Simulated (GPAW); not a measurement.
Computed results, one entry a study.

```
Ballistic transport through a Sb chain with a P atom bridging one bond, cheap an
1.0
     9.00000    0.00000    0.00000
     0.00000    9.00000    0.00000
     0.00000    0.00000   22.20000
Sb P
8 1
Direct
  0.50000 0.50000 0.06194
  0.50000 0.50000 0.18581
  0.50000 0.50000 0.30968
  0.50000 0.50000 0.43356
  0.50000 0.50000 0.56644
  0.50000 0.50000 0.69032
  0.50000 0.50000 0.81419
  0.50000 0.50000 0.93806
  0.70788 0.50000 0.50000
# method: GPAW LCAO, PAW setups; Landauer transmission from Green's functions with principal layers (ASE), zero bias (and 1 further level or step)
# program: GPAW 26.7.0
# settings of one run: DZP basis, PBE, grid spacing 0.2 Å, smearing width 0.1 eV, energies (-2, 2, 0.05) eV, broadening 0.0001 eV, 1×1×4 SCF mesh, 20 k-points along the leads, period 5.5 Å, temperature 500 K, bias (0.1, 0.2, 0.5, 1, 1.5, 2) V
# cost: 6 runs, 4.8 min in all on 1 thread of Arm Neoverse N1, shared host (the runs of this entry)
# notes: The geometry was built from estimated bond lengths and not relaxed, so the numbers describe this model structure. The run had no spin polarisation, so a magnetic state, which chains and small molecules with open shells often have, wasn’t tested. Spin-orbit coupling is left out, which matters for the heavy atoms here. The currents use the zero-bias T(E) throughout, which holds only while the bias is small against the distance to the nearest feature.
# conductance: 1.76 G₀
# transmission at the Fermi level, mean of the spins: 1.76
# thermopower: 1.73 μV/K
```

[Logs are printed without paths, hosts, clocks, repeated set-up lines and the standing remarks that a program may print on its own settings, such as how far it seeks lower states.]

[Hosts, paths, dates, database ids (printed as entryN), source tags and the programs' standing remarks are cut or masked in the printed files.]
